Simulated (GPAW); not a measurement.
## 1 ML Fe on Ir(001), 3 substrate layers: which magnetic order is lowest

Aim: find out whether 1 ML Fe on Ir(001), 3 substrate layers carries moments, and which collinear order costs least.

Method: PBE; plane waves with GPAW's PAW setups, scalar-relativistic, in GPAW 26.7.0.

### 1. Starting point

The cell holds 4 atoms: 3 Ir and 1 Fe. Its edges and angles: a = 2.709 Å, b = 2.709 Å, c = 19.611 Å, α = 90.0°, β = 90.0°, γ = 90.0°. pseudomorphic film on the substrate's lattice, hard-sphere layer spacings, unrelaxed, 14 A of vacuum. Vacuum lies along c.

As a file:

```
Ir Fe
1.0
     2.70907    0.00000    0.00000
     0.00000    2.70907    0.00000
     0.00000    0.00000   19.61060
Ir Fe
3 1
Direct
  0.00000 0.00000 0.35695
  0.50000 0.50000 0.45463
  0.00000 0.00000 0.55231
  0.50000 0.50000 0.64305
```

### 2. Start 1: ferro +

The parallel start comes first: it fits the smallest cell, keeps the most symmetry and shows whether parallel moments form.

The input, order1.py:

```python
import json
import numpy as np
from ase import Atoms
from ase.parallel import paropen, parprint
from gpaw import GPAW

atoms = Atoms(['Ir', 'Ir', 'Ir', 'Fe'],
    cell=[[2.709068, 0.0, 0.0],
         [0.0, 2.709068, 0.0],
         [0.0, 0.0, 19.6106]],
    scaled_positions=[[0.0, 0.0, 0.35695],
         [0.5, 0.5, 0.454632],
         [0.0, 0.0, 0.552314],
         [0.5, 0.5, 0.64305]],
    pbc=True,
    magmoms=[0.0, 0.0, 0.0, 2.8])
atoms.calc = GPAW(mode={'name': 'pw', 'ecut': 500},
    xc='PBE',
    kpts={'size': (12, 12, 1), 'gamma': True},
    occupations={'name': 'fermi-dirac', 'width': 0.05},
    convergence={'density': 1e-05, 'energy': 1e-05},
    maxiter=250,
    symmetry={'tolerance': 1e-4},
    txt='order1.txt')
e = atoms.get_potential_energy(force_consistent=True)
res = {'free_energy': e, 'energy_sigma0': atoms.get_potential_energy(), 'fermi_energy': atoms.calc.get_fermi_level()}
res['moments'] = atoms.get_magnetic_moments().tolist()
res['total'] = atoms.get_magnetic_moment()
parprint('site moments (muB):', np.round(res['moments'], 3))
parprint(f"total moment: {res['total']:.3f} muB")
parprint(f'free energy: {e:.6f} eV')
atoms.calc.write('order1.gpw')
with paropen('results.json', 'w') as f:
    json.dump(res, f)
```

Launch:

```
$ OMP_NUM_THREADS=1 mpirun -n 4 gpaw python order1.py > order1.log
```

Numbers of over 12 decimals in the logs are rounded to 6 here.

Log:

```text
site moments (muB): [ 0.101 -0.09   0.083  2.831]
total moment: 3.047 muB
free energy: -34.706930 eV

--- order1.txt ---
Input parameters:
  mode=PW(ecut=500),
  convergence={'density': 1e-05, 'energy': 1e-05},
  kpts=MonkhorstPack(size=(12, 12, 1), gamma=True),
  maxiter=250,
  occupations=Occupations(name='fermi-dirac', width=0.05),
  symmetry=Symmetry(tolerance=0.0001),
  xc=XC(name='PBE')

Diagonalizing LCAO Hamiltonian
Converting LCAO to pw mode
   .------.
  /|      |
 * |      |
 | |      |
 | |      |
 | |      |
 | |      |
 | |      |
 | |      |
 | |      |
 | |  Fe  |
 | |      |
 | |      |
 Ir|      |
 | |  Ir  |
 | |      |
 | |      |
 Ir|      |
 | |      |
 | |      |
 | |      |
 | |      |
 | |      |
 | |      |
 | .------.
 |/      /
 *------*

Atoms  # Å, Bohr magnetons
|   | symbol |        x |        y |         z |    initial magnetic moments |
|---|--------|----------|----------|-----------|-----------------------------|
| 0 |     Ir | 0.000000 | 0.000000 |  7.000004 | ( 0.0000,  0.0000,  0.0000) |
| 1 |     Ir | 1.354534 | 1.354534 |  8.915606 | ( 0.0000,  0.0000,  0.0000) |
| 2 |     Ir | 0.000000 | 0.000000 | 10.831209 | ( 0.0000,  0.0000,  0.0000) |
| 3 |     Fe | 1.354534 | 1.354534 | 12.610596 | ( 0.0000,  0.0000,  2.8000) |

Unit cell  # Å
| periodic |        x |        y |         z |   lengths |    angles |
|----------|----------|----------|-----------|-----------|-----------|
|      yes | 2.709068 | 0.000000 |  0.000000 |  2.709068 | 90.000000 |
|      yes | 0.000000 | 2.709068 |  0.000000 |  2.709068 | 90.000000 |
|      yes | 0.000000 | 0.000000 | 19.610600 | 19.610600 | 90.000000 |

Number of symmetries: 8

BZ-sampling:
  Number of BZ points: 144
  Number of IBZ points: 28

  Monkhorst-Pack size: [12, 12, 1]
  Monkhorst-Pack shift: [0.041667, 0.041667, 0.0]

K-points  # in reciprocal-cell coordinates
|     |                                coordinates |     weight |
|-----|--------------------------------------------|------------|
|   0 | ( -0.00000000,  -0.00000000,   0.00000000) | 0.00694444 |
|   1 | (  0.08333333,  -0.00000000,   0.00000000) | 0.02777778 |
|   2 | (  0.08333333,   0.08333333,   0.00000000) | 0.02777778 |
|   3 | (  0.16666667,  -0.00000000,   0.00000000) | 0.02777778 |
|   4 | (  0.16666667,   0.08333333,   0.00000000) | 0.05555556 |
|   5 | (  0.16666667,   0.16666667,   0.00000000) | 0.02777778 |
|   6 | (  0.25000000,  -0.00000000,   0.00000000) | 0.02777778 |
|   7 | (  0.25000000,   0.08333333,   0.00000000) | 0.05555556 |
|   8 | (  0.25000000,   0.16666667,   0.00000000) | 0.05555556 |
|   9 | (  0.25000000,   0.25000000,   0.00000000) | 0.02777778 |
| ... |                                            |            |
|  27 | (  0.50000000,   0.50000000,   0.00000000) | 0.00694444 |

Plane wave coefficients: 3686
Cutoff: 500.0 eV

Spin-components: 2 (collinear spins)
Bands:           38
Projectors:      24
Spin-degeneracy: 1
Datatype:        complex128

Parallelization:
  kpt:    4
  domain: 1
  band:   1

Density:
  Valence electrons: 53.0
  Components: 2
  Grid points: [ 14  14 105]
  Charge: 0.0  # |e|

Potential:
  Grid points: [ 14  14 105]

species:
  Ir:
    name:    Iridium
    Z:       77.0
    valence: 15
    core:    62
    charge:  0.0  # [|e|]
    compensation charges:
      type: gauss
      rc: 0.40  # [Å]
      lmax: 2
    cutoffs:
      filter: 2.40  # [Å]
      core: 2.36  # [Å]
    projectors
    | kind |    occ | energy [eV] | rcut [Å] |
    |------|--------|-------------|----------|
    |   6s |  2.000 |      -6.307 |    1.296 |
    |   5p |  6.000 |     -54.741 |    1.328 |
    |   6p |  0.000 |      -1.224 |    1.328 |
    |   5d |  7.000 |      -7.169 |    1.286 |
    |    s |        |      20.905 |    1.296 |
    |    d |        |      20.043 |    1.286 |

    Using partial waves for Ir as LCAO basis

  Fe:
    name:    Iron
    Z:       26.0
    valence: 8
    core:    18
    charge:  0.0  # [|e|]
    compensation charges:
      type: gauss
      rc: 0.33  # [Å]
      lmax: 2
    cutoffs:
      filter: 2.06  # [Å]
      core: 2.67  # [Å]
    projectors
    | kind |    occ | energy [eV] | rcut [Å] |
    |------|--------|-------------|----------|
    |   4s |  2.000 |      -5.291 |    1.164 |
    |   4p |  0.000 |      -1.326 |    1.058 |
    |   3d |  6.000 |      -7.505 |    1.058 |
    |    s |        |      21.920 |    1.164 |
    |    p |        |      25.885 |    1.058 |
    |    d |        |      19.706 |    1.058 |

    Using partial waves for Fe as LCAO basis

Reference energy: -1488074.002607  # eV

eigensolver:
  PPCG
  Converge bands: occupied
  niter=2

density mixing:
  MSR1-Mixer
  Pratt-step length: 0.05
  Maximum mixing coefficient: 0.75
  Old densities: 10
  SVD Regularization: 0.005
  Good broyden scale: 1.0
  Trust region scale: 1.0
  Backstep threshold: 4.0
  History deletion threshold: 6.0
  Fourier metric: weight=20.0, sigma=0.015

occupation numbers:
  Fermi-Dirac:
    width: 0.0500  # eV

poisson solver:
  ecut: 4000.0  # eV

xc functional:
  name: PBE with 2 nearest neighbor stencil

convergence criteria:
- Maximum integral of absolute [dens]ity change: 1e-05 electrons / valence electron
- Maximum [total energy] change in last 3 cyles: 1e-05 eV / valence electron
- Maximum integral of absolute [eigenst]ate change: 4e-08 eV^2 / valence electron
maximum number of iterations: 250

SCF iterations
|iter     |      energy | eigst |  dens |  magmom |
|---------|-------------|-------|-------|---------|
|iter:   1|       0s |  -36.522353 | +0.26 |       |  +2.8021|
|iter:   2|       3s |  -48.700731 | -0.86 | -0.90 |  +2.7449|
|iter:   3|       5s |  -35.347135 | -1.32 | -0.70 |  +2.7543|
|iter:   4|       8s |  -35.029686 | -2.37 | -1.17 |  +2.7683|
|iter:   5|      11s |  -34.796626 | -2.39 | -1.23 |  +2.7590|
|iter:   6|      14s |  -34.696324 | -2.22 | -1.35 |  +2.7707|
|iter:   7|      17s |  -34.601169 | -2.08 | -1.40 |  +2.7886|
|iter:   8|      20s |  -34.585149 | -3.05 | -1.51 |  +2.7901|
|iter:   9|      23s |  -34.584195 | -2.92 | -1.57 |  +2.8048|
|iter:  10|      26s |  -34.616067 | -2.91 | -1.70 |  +2.8174|
|iter:  11|      29s |  -34.639226 | -3.38 | -1.78 |  +2.8157|
|iter:  12|      32s |  -34.670668 | -3.12 | -1.88 |  +2.8313|
|iter:  13|      35s |  -34.688841 | -2.99 | -1.95 |  +2.8557|
|iter:  14|      38s |  -34.684962 | -3.54 | -1.96 |  +2.8971|
|iter:  15|      41s |  -34.688064 | -3.76 | -2.19 |  +2.9820|
|iter:  16|      44s |  -34.687988 | -3.91 | -2.42 |  +3.0546|
|iter:  17|      47s |  -34.687894c| -5.00 | -2.97 |  +3.0549|
|iter:  18|      50s |  -34.687888c| -5.50 | -3.43 |  +3.0527|
|iter:  19|      53s |  -34.687913c| -5.80 | -3.33 |  +3.0521|
|iter:  20|      56s |  -34.687908c| -6.24 | -3.56 |  +3.0501|
|iter:  21|      59s |  -34.687895c| -6.74 | -3.88 |  +3.0490|
|iter:  22|      62s |  -34.687900c| -7.07 | -4.01 |  +3.0486|
|iter:  23|      65s |  -34.687901c| -7.65c| -4.43 |  +3.0479|
|iter:  24|      68s |  -34.687900c| -7.75c| -4.65 |  +3.0476|
|iter:  25|      69s |  -34.687901c| -8.14c| -5.05c|  +3.0474|

Converged in 25 steps
Energy contributions relative to reference atoms: (reference = -1488074.002607)

Energy contributions:
  Kinetic:          17.167274
  Coulomb:         -15.302746
  Zero:             -0.626295
  External:          0.000000
  Xc:              -35.907104
  Entropy:          -0.038059
  Spinorbit:         0.000000
  ----------------------------
  Free energy:     -34.706930
  Extrapolated:    -34.687901

dipole moment: (-19.628988, -19.628988, 0.087058)  # |e|*Ang

Total magnetic moment: (0.000000, 0.000000, 3.047386)

Local magnetic moments
|        x |        y |         z |
|----------|----------|-----------|
| 0.000000 | 0.000000 |  0.100614 |  # Ir   0
| 0.000000 | 0.000000 | -0.089603 |  # Ir   1
| 0.000000 | 0.000000 |  0.082823 |  # Ir   2
| 0.000000 | 0.000000 |  2.830734 |  # Fe   3

Fermi level: 2.169
Eigenvalues  # (at kpt = [-0.000, -0.000, 0.000])
| band index |      eig [eV] | occ [0-1] |      eig [eV] | occ [0-1] |
|------------|---------------|-----------|---------------|-----------|
|          0 |       -47.706 |     1.000 |       -47.735 |     1.000 |
|        ... |               |           |               |           |
|         18 |        -0.856 |     1.000 |         0.164 |     1.000 |
|         19 |        -0.346 |     1.000 |         0.561 |     1.000 |
|         20 |        -0.046 |     1.000 |         0.876 |     1.000 |
|         21 |        -0.046 |     1.000 |         0.876 |     1.000 |
|         22 |         0.115 |     1.000 |         1.158 |     1.000 |
|         23 |         0.482 |     1.000 |         1.477 |     1.000 |
|         24 |         0.733 |     1.000 |         2.337 |     0.034 |
|         25 |         1.410 |     1.000 |         2.432 |     0.005 |
|         26 |         1.410 |     1.000 |         2.554 |     0.000 |
|         27 |         1.565 |     1.000 |         2.667 |     0.000 |
|         28 |         2.209 |     0.310 |         2.667 |     0.000 |
|         29 |         2.531 |     0.001 |         3.214 |     0.000 |
|         30 |         3.153 |     0.000 |         3.691 |     0.000 |
|         31 |         3.153 |     0.000 |         3.691 |     0.000 |
|         32 |         3.189 |     0.000 |         3.964 |     0.000 |
|         33 |         3.754 |     0.000 |         3.981 |     0.000 |
|        ... |               |           |               |           |
|         37 |        10.174 |     0.000 |        10.268 |     0.000 |

No gap
No difference between direct/indirect transitions
```

It took 77 s on 4 MPI ranks of Arm Neoverse V1, shared host; peak memory 0.96 GiB.

Spin moment in the augmentation sphere by atom:

```
atom  spin moment in the augmentation sphere (μB)
 Ir1                                         0.10
 Ir2                                        -0.09
 Ir3                                         0.08
 Fe4                                         2.83
```

Numbers from this step:

* magnetization: 3.047 μB
* final state: ferromagnetic

After 25 cycles the largest moment stands at 2.83 μB.

[end of part 1 of 2]

[Logs and program files are shortened in this print: banners, set-up blocks, solver, clock and traceback lines can be left out without a mark of their own.]

[Logs are printed without paths, hosts, clocks, repeated set-up lines and the standing remarks that a program may print on its own settings, such as how far it seeks lower states.]

[Hosts, paths, dates, database ids (printed as entryN), source tags and the programs' standing remarks are cut or masked in the printed files.]

[Where a cell is said to come from a database of computed structures, the database is the Materials Project.]
